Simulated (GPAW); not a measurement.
Computed results, one entry a study. Some values are withheld and marked by numbers in brackets.

### A Cu chain with a Cl atom on top of one atom: transmission at several levels

The cell holds 12 atoms: 11 Cu and 1 Cl. Its edges and angles: a = 9.000 Å, b = 9.000 Å, c = 25.300 Å, α = 90.0°, β = 90.0°, γ = 90.0°. Regions: left lead, 5 atoms (5 Cu); channel, 2 atoms (1 Cu and 1 Cl); right lead, 5 atoms (5 Cu). Vacuum lies along a and b. The structure is stacked along c, and the current runs across the ab planes.

```xyz
12
Lattice="9.0000 0.0000 0.0000 0.0000 9.0000 0.0000 0.0000 0.0000 25.3000" Properties=species:S:1:pos:R:3
Cu    4.5000    4.5000    1.1500
Cu    4.5000    4.5000    3.4500
Cu    4.5000    4.5000    5.7500
Cu    4.5000    4.5000    8.0500
Cu    4.5000    4.5000   10.3500
Cu    4.5000    4.5000   12.6500
Cl    6.4066    4.5000   12.6500
Cu    4.5000    4.5000   14.9500
Cu    4.5000    4.5000   17.2500
Cu    4.5000    4.5000   19.5500
Cu    4.5000    4.5000   21.8500
Cu    4.5000    4.5000   24.1500
```

| Quantity | Value |
| --- | --- |
| method | GPAW LCAO, PAW setups; Landauer transmission from Green's functions with principal layers (ASE), zero bias (and 1 further level or step) |
| program | GPAW 26.7.0 |
| settings of one run | DZP basis, PBE, grid spacing 0.2 Å, smearing width 0.1 eV, energies (-2, 2, 0.05) eV, broadening 0.0001 eV, 1×1×3 SCF mesh, 16 k-points along the leads, period 6.9 Å, temperature 200 K, bias (0.1, 0.2, 0.5, 1, 1.5, 2) V |
| cost | 6 runs, 88 s in all on 1 thread of AMD EPYC 9R45, shared host (the runs of this entry) |
| notes | This run has no spin polarisation, although Cu can carry a moment. The geometry was built from estimated bond lengths and not relaxed, so the numbers describe this model structure. The currents use the zero-bias T(E) throughout, which holds only while the bias is small against the distance to the nearest feature. Within about eight thermal energies of the Fermi level ln T(E) bends sharply from one computed energy to the next, or the lead’s channel count changes, so the thermal averages, above all the thermopower, rest on an interpolation that may be rough. |
| conductance | 0.00390 G₀ |
| transmission at the Fermi level, mean of the spins | [1] |

Fill in the bracketed values.

[1] transmission at the Fermi level, mean of the spins (Cu chain with a Cl atom on top of one atom): 0.00347. In the dzp basis the junction conducts 0.00390 G₀ at 200 K, with T = 0.00347 a spin at the Fermi level; no smaller basis tried comes within 10 % of that conductance.

[Logs are printed without paths, hosts, clocks, repeated set-up lines and the standing remarks that a program may print on its own settings, such as how far it seeks lower states.]

[Hosts, paths, dates, database ids (printed as entryN), source tags and the programs' standing remarks are cut or masked in the printed files.]
